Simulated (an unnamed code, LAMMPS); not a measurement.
# Amorphous polythiophene with methane (capped chains of 7 units) at 300 K (258 atoms) in motion, part 3 of 3

Wanted: a short trajectory of amorphous polythiophene with methane (capped chains of 7 units) at 300 K (258 atoms) with its pair distributions.

unnamed code; Kohn-Sham DFT, revPBE+D4, PAW (set soft_2), plane waves.

The cell: 126 C, 28 S and 104 H. The network of contacts between molecules at the start is that of the classical potential that made the cell. The density was typed from a rule of thumb and may lie off the real one at this temperature. Only the Γ point is sampled, in a cell whose shortest periodic width is 15 Å.

So far. Step 4 (Dynamics at 300 K): Over the second half of 28 fs the temperature averages 318 K with swings of 10 K r.m.s. The conserved energy stays within 0.034 meV/atom, peak to peak. From first frame to last H has the largest mean square displacement, 0.091 Å² at the end; the farthest move is 0.73 Å. The run spans 0.03 ps, too short for its means to be equilibrium values.

## Step 6: Single point at the last frame

The last frame is solved once more, with the analyses that the dynamics left out.

File input.yaml:

```yaml
crystal:
  lattice:
    - [14.9994, 0.0, 0.0]
    - [0.0, 14.9994, 0.0]
    - [0.0, 0.0, 14.9994]
  atoms:
    - { symbol: C, position: [0.69404, 0.13055, 0.91431] }
    - { symbol: C, position: [0.69605, 0.03608, 0.87633] }
    - { symbol: C, position: [0.65927, 0.99604, 0.80247] }
    - { symbol: C, position: [0.67984, 0.90173, 0.78473] }
    - { symbol: C, position: [0.7208, 0.86606, 0.8562] }
    - { symbol: S, position: [0.75981, 0.94813, 0.93468] }
    - { symbol: C, position: [0.74999, 0.77422, 0.8703] }
    - { symbol: C, position: [0.74745, 0.7022, 0.80838] }
    - { symbol: C, position: [0.79909, 0.62727, 0.84062] }
    - { symbol: C, position: [0.82625, 0.6359, 0.92937] }
    - { symbol: S, position: [0.80227, 0.7443, 0.97113] }
    - { symbol: C, position: [0.88204, 0.57752, 0.97979] }
    - { symbol: C, position: [0.90245, 0.49022, 0.95608] }
    - { symbol: C, position: [0.97715, 0.45544, 0.00516] }
    - { symbol: C, position: [0.01102, 0.51647, 0.06692] }
    - { symbol: S, position: [0.95493, 0.61909, 0.0651] }
    - { symbol: C, position: [0.08797, 0.50614, 0.11825] }
    - { symbol: C, position: [0.13937, 0.43226, 0.13411] }
    - { symbol: C, position: [0.22359, 0.44905, 0.18] }
    - { symbol: C, position: [0.23364, 0.53555, 0.20207] }
    - { symbol: S, position: [0.14864, 0.60587, 0.14914] }
    - { symbol: C, position: [0.31002, 0.58513, 0.23682] }
    - { symbol: C, position: [0.38219, 0.561, 0.29022] }
    - { symbol: C, position: [0.43341, 0.63627, 0.31786] }
    - { symbol: C, position: [0.39288, 0.71949, 0.2925] }
    - { symbol: S, position: [0.29332, 0.70659, 0.22902] }
    - { symbol: C, position: [0.41946, 0.80621, 0.31857] }
    - { symbol: C, position: [0.36945, 0.88535, 0.32837] }
    - { symbol: C, position: [0.41665, 0.96288, 0.35643] }
    - { symbol: C, position: [0.50492, 0.94215, 0.36606] }
    - { symbol: S, position: [0.53235, 0.82969, 0.33001] }
    - { symbol: C, position: [0.57526, 0.00595, 0.38848] }
    [... 220 atom lines left out ...]
    - { symbol: H, position: [0.6237, 0.527, 0.80569] }
    - { symbol: C, position: [0.47274, 0.24528, 0.58681] }
    - { symbol: H, position: [0.49381, 0.25839, 0.51617] }
    - { symbol: H, position: [0.40403, 0.22226, 0.58941] }
    - { symbol: H, position: [0.47999, 0.29876, 0.63717] }
    - { symbol: H, position: [0.5088, 0.18483, 0.60755] }
kpoints:
  mp_grid: { grid: [1, 1, 1] }
hamiltonian:
  xc: revpbe
  dispersion: d4
scf:
  occupations: { method: fixed }
output:
  forces: true
  stress: true
  populations: true
  dos:
    method: { smearing: { sigma: 0.15 } }
    de: 0.1
    projected: { site_lists: { C: [C], H: [H], S: [S] } }
  eigenvalues: true
  write_density: true
  write_potential: true
  volumetric_format: npy
  elf: true
```

On the command line:

```sh
> dft run input.yaml --threads 4 --pin off --max-ram 8192MiB --backend cpu --events-out ev --progress --plain --runs-dir out
```

Numbers of over 12 decimals in the logs are rounded to 6 here.

What it wrote:

```text
[...]
Crystal: 258 atoms, lattice volume = 3374.595 Å³
Basis set: ecut = 420 eV, 65867 PW (Γ), exchange–correlation on 216×216×216 points (8 copies of the dense FFT grid, shifted against one another)
Bands: 646, of which v1, the nominal top of the filled ones, is band 388 counted from 1 (387 counted from 0)
Symmetry: 1 space group operations
[...]
k-points: 1
[...]
SCF iter   1: F=—  HF=-58759.824640 eV  |F-HF|=—  |Δ(HF+E_count)|=         —  Δρ=6.15e-3  dr2=2.33e0  ethr=1.77e-3  ⟨swp⟩=5.0  Hψ=2325  notcnv=0  defer=255
[...]
SCF iter  11: F=-58759.456450 eV  HF=-58759.456451 eV  |F-HF|=1.45e-8  |Δ(HF+E_count)|=   7.43e-8  Δρ=7.83e-7  dr2=4.09e-8  ethr=1.29e-11  ⟨swp⟩=22.0  Hψ=6312  notcnv=0
SCF 1 converged in 11 iterations: F = -58759.456450 eV  dr2 = 4.09e-8
[...]
WARN: The input density's exchange-correlation potential varies sharply where the density is thin. Do not read a vacuum level from v_tot or v_xc, or from such a field of the output density. On a cell that repeats whose density bears no net charge and no dipole along the vacuum's axis use v_es (v_loc + v_h of the components); [...]
SCF converged after 11 iterations
Free energy (F): -58759.456450 eV
[...]
Internal energy: -58759.456450 eV  (E = F + TS)
E sigma→0 (E₀):  -58759.456450 eV
Fermi energy:    1.814399 eV
[...]
--- Forces (eV/Å), atoms counted from 1 ---
  atom   1  C      0.69170219    -0.45783955    -1.22401970
  atom   2  C      0.33766132    -1.17798850     0.35719047
  atom   3  C      0.30116087    -0.44669850    -1.36152360
  atom   4  C     -1.00768698     2.37011863     0.44212177
  atom   5  C      1.97069182    -1.12211052     1.50420542
  atom   6  S     -1.59842611     0.60253378    -1.14837758
  atom   7  C     -0.19782809    -0.17983909    -0.95616988
  atom   8  C      1.69342222    -0.07813208     0.04836900
  atom   9  C     -0.72036314    -0.67988615    -0.41945196
  atom  10  C      0.14923550     0.76635839    -0.10025686
  atom  11  S     -0.46354234    -0.80286840    -1.00839611
  atom  12  C      0.54981108     0.08945773     0.06043188
  atom  13  C      0.81895588    -0.74613312     0.14690138
  atom  14  C      1.18178370    -0.54727325    -0.94762742
[...]
atom 257  H      0.26948684    -0.15808327    -0.61124422
  atom 258  H      0.29764888     0.25313194     0.21649213
  max |Σ_I F_I| component: 3.47e-5 eV/Å
--- Stress (GPa, compression-positive) ---
       -1.386182       0.369006      -0.134663
        0.369006      -1.638966       0.085792
       -0.134663       0.085792      -1.107051
  P = ⅓ Tr σ = -1.3774 GPa (-13.774 kbar)
--- Band table (eV) ---
[...]
--- Löwdin populations: 258 sites ---
  site symbol       q [e]
     0      C      4.4300
     1      C      4.0486
     2      C      4.1545
[...]
257      H      0.8034
  spilling = 0.012681 (of n_electrons = 776.000000)
```

Elapsed: 2.1 min, on 4 threads of Arm Neoverse V2, shared host; peak memory 5.1 GiB.

The program notes that the exchange-correlation potential is rough where the density is thin.

Numbers from this run:

```
free energy                                      : -58759.4565 eV
free energy per atom                             : -227.7498 eV/atom
SCF cycles                                       : 11
pressure                                         : -1.377 GPa
r.m.s. force component                           : 0.8892 eV/Å
longest force                                    : 4.048 eV/Å
Fermi energy                                     : 1.814 eV
gap (highest filled to lowest empty level) : 1.121 eV
spilling of the projection                       : 0.01268
```

Neighbours are counted within 1.85 Å (C-C), 1.34 Å (C-H), 2.21 Å (C-S), the cutoffs taken from the dynamics.

Length of the force by element and coordination:

```tsv
element	coordination	atoms	mean length of the force (eV/Å)	spread	least	most
C	all	126	1.66	0.738	0.366	4.05
C	3	112	1.65	0.726	0.366	4.05
C	4	14	1.74	0.825	0.513	3.81
H	all	104	0.935	0.498	0.0987	2.61
S	all	28	1.50	0.731	0.255	3.33
```

Löwdin charges by element and coordination (they lack the spilled electrons, 0.038 e an atom on average):

```tsv
element	coordination	atoms	mean charge (e)	spread	least	most
C	all	126	-0.162	0.136	-0.654	-0.0486
C	3	112	-0.117	0.0356	-0.172	-0.0486
C	4	14	-0.522	0.0943	-0.654	-0.421
H	all	104	0.198	0.0122	0.152	0.224
S	all	28	0.345	0.0456	0.262	0.430
```

States in the cell by windows of 1 eV, zero at the Fermi level; the larger projections on atomic orbitals stand beside the total:

```tsv
from (eV)	to (eV)	total	C p	S p	H s	C s	S s
-18	-17	30.5	6.5	1.3	1.0	16.0	5.3
-17	-16	0.4	0.1	0.0	0.0	0.2	0.1
-16	-15	22.7	5.2	1.4	1.3	14.3	0.2
-15	-14	55.6	16.4	0.7	4.0	22.1	11.8
-14	-13	36.2	8.7	0.4	5.1	13.9	7.5
-13	-12	25.2	7.1	0.4	4.6	11.8	1.0
-12	-11	10.5	5.7	0.1	0.6	2.9	1.1
-11	-10	32.6	16.9	1.6	3.4	8.5	1.7
-10	-9	40.0	20.9	3.9	5.4	6.2	3.0
-9	-8	44.0	23.7	5.0	6.4	5.0	3.1
-8	-7	26.5	16.5	2.7	3.7	2.6	0.5
-7	-6	79.0	52.8	6.8	14.5	2.1	1.4
-6	-5	115.0	79.8	11.8	18.7	1.5	1.7
-5	-4	104.2	56.4	31.5	12.1	0.9	2.4
-4	-3	26.9	15.1	9.1	1.2	0.3	1.0
-3	-2	51.6	29.6	21.1	0.3	0.2	0.1
-2	-1	33.6	20.7	12.2	0.3	0.1	0.0
-1	0	15.4	14.2	0.8	0.2	0.1	0.0
0	1	1.9	1.6	0.2	0.0	0.0	0.0
1	2	19.3	13.4	4.3	0.3	0.4	0.0
2	3	33.5	19.1	8.0	1.1	2.0	0.1
3	4	56.8	25.9	11.7	4.7	4.7	0.6
4	5	78.2	30.5	9.1	9.8	6.3	1.8
```

With fixed occupations the program's Fermi level is the highest filled level; weight inside the gap is the broadening of levels at its edges.

Between -19 and -18 eV lie 25 more states.

The levels nearest the highest filled one (over half full), pooled over k-points and spins:

```tsv
level less the highest filled one (eV)	occupation
-0.523	2
-0.475	2
-0.203	2
-0.111	2
-0.0905	2
0	2
1.12	0
1.13	0
1.27	0
1.36	0
1.53	0
1.60	0
```

Valence density in the ac plane at fractional y = 0.131, with atoms of C and H and S within 0.2 Å of it. It is the smooth field of the valence electrons, not physical close to the nuclei.

Ten even steps from '0' (0.0 e/Å³) to '9' (1.9 e/Å³), each cell a mean:
```
0000000136763211000000000004754353000000000
0011222358863100000000000002688863000000000
1246642222210000000000000000267520000000001
2357631000000000000000110000012100000012333
2112210000000000000000000000000000000136995
1000000000000000000000000000000000000023563
0000000001100000000000000000000000000000010
0000000124542100000000000000000000011000000
0000112368863100000000000000000000000000000
0001368886421000000000000000000000000000000
0001356642100000000000000000000000000000000
0000011100000000000000000001100000000000000
0000000000000000000002222346642111123310000
0000000001110000000002334578986434677410000
0000000124421000000000012222344434786200000
0000001269841000000000000000000001233100000
0000024799631000000000000000000000000000000
0000137984200000000001344310000000000000000
0000136631000001221113534630000000000000000
0112233210000015873223545420000000000000000
2675321000000024664222221100000000000000000
1354210000000001111100000000000000000000000
0000000000000000000000000000000000000000000
0000000001111000000000000000000000000000000
```
Columns run along a (15.0 Å), rows up along c (15.0 Å). Atoms in or near the plane, at fractional coordinates: C at (0.69, 0.91), C at (0.64, 0.44), C at (0.81, 0.40), H at (0.64, 0.97), H at (0.76, 0.95), S at (0.54, 0.21), C at (0.22, 0.33), C at (0.16, 0.26), C at (0.23, 0.64), C at (0.23, 0.94).

Electrostatic potential energy in the ac plane at fractional y = 0.131, with atoms of C and H and S within 0.2 Å of it. With pseudopotentials it is smooth inside the atoms' cores, unlike the true potential.

Ten even steps from '0' (-38 eV) to '9' (6 eV), each cell a mean:
```
9999999972137899999999999994166844899999999
9988887761017999999999999998500156999999999
9841268788789999999999999999731489999999999
8741279999999999999999889999998999999997668
8888899999999989999999999999999999999982005
9999999999999999999999999999999999999986457
9999999999999999999999999999999999999999999
9999999985358999999999999999999999988999999
9999998750007999999999999999999999989999999
9998761025579999999999999999999999999999999
9998764248999999999999999999999999999999999
9999999999999999999999999998899999999999999
9999999999999999999986887852258899887589999
9999999999999999999987764630034477212689999
9999999987789999999999988887785576102799999
9999999830059999999999999999999999878999999
9999985321379999999999999999999999999999999
9999960006899999999998644689999999999999999
9999875468999999889985011179999999999999999
9988877899999985237876211489999999999999999
8433689999999985116888888999999999999999999
8666799999999998889999999999999999999999999
9999999999999999999999999999999999999999999
9999999999999999999999999999899999999999999
```
Columns run along a (15.0 Å; values clipped at the 3rd and 97th percentile), rows up along c (15.0 Å). Atoms in or near the plane, at fractional coordinates: C at (0.69, 0.91), C at (0.64, 0.44), C at (0.81, 0.40), H at (0.64, 0.97), H at (0.76, 0.95), S at (0.54, 0.21), C at (0.22, 0.33), C at (0.16, 0.26), C at (0.23, 0.64), C at (0.23, 0.94).

Mean Löwdin charges: C -0.16, H +0.20, S +0.35 e (they miss 1.3 % of the electrons, so they add up to more than the cell's charge). The largest share in the top eV of filled states is C p (94 % of the projected weight), and in the lowest eV of empty states C p (72 % of the projected weight).

The surroundings of C193, which bears the longest force, nearest first, numbered as they follow in the input and with coordinates relative to it.

```tsv
atom	x	y	z	distance (Å)	bonds	Löwdin charge (e)	Fx	Fy	Fz (eV/Å)
C193	0.00	0.00	0.00	0.00	3	-0.08	3.39	-1.97	1.02
C194	-1.15	0.61	-0.26	1.33	3	-0.16	-1.22	1.64	-0.66
C191	1.25	0.44	0.68	1.49	3	-0.08	-2.51	0.64	-0.61
S197	0.02	-1.63	-0.71	1.78	2	0.34	-1.16	0.84	-0.17
H220	-1.21	1.67	-0.13	2.07	1	0.21	-0.40	0.88	0.57
C195	-2.10	-0.08	-1.05	2.35	3	-0.15	2.11	0.07	1.48
C196	-1.61	-1.31	-1.37	2.49	3	-0.06	0.87	-1.06	-0.32
C190	2.33	-0.26	1.13	2.60	3	-0.17	1.19	1.31	0.23
```

The column of bonds counts only the pairs C-C within 1.85 Å, C-H within 1.34 Å, C-S within 2.21 Å; other neighbours, such as metal atoms beside each other in a compound, aren't counted, and periodic images can show an atom twice.

## Step 7: Results

| Item | Value |
| --- | --- |
| mean temperature, second half | 317.7 K |
| temperature swing, second half | 10.01 K |
| slope of the conserved energy against time, by least squares | 0.0187 meV/atom/ps |
| free energy per atom | -227.7498 eV/atom |
| pressure | -1.377 GPa |
| r.m.s. force component | 0.8892 eV/Å |
| gap (highest filled to lowest empty level) | 1.121 eV |
| wall time of the 3 DFT runs | 38 min |

Over the second half of 28 fs the temperature averages 318 K with swings of 10 K r.m.s. The conserved energy stays within 0.034 meV/atom, peak to peak. The run spans 0.03 ps, too short for its means to be equilibrium values. With the cutoffs above, 89 % of C atoms have 3, all H atoms have 1 and all S atoms have 2 bonded neighbours. The highest filled and lowest empty levels differ by 1.12 eV (at Γ alone); a semilocal functional tends to put such gaps too low. It is the spacing of short capped chains, not of the long polymer. In a disordered cell it changes from sample to sample, and tail or defect levels can set it.

Caveats: The network of contacts between molecules at the start is that of the classical potential that made the cell; DFT moved the atoms only locally, and no bond changed. The pressure of a single frame lacks the kinetic term, about 0.34 GPa here.

[Logs are printed without paths, hosts, clocks, repeated set-up lines and the standing remarks that a program may print on its own settings, such as how far it seeks lower states.]

[Hosts, paths, dates, database ids (printed as entryN), source tags and the programs' standing remarks are cut or masked in the printed files.]
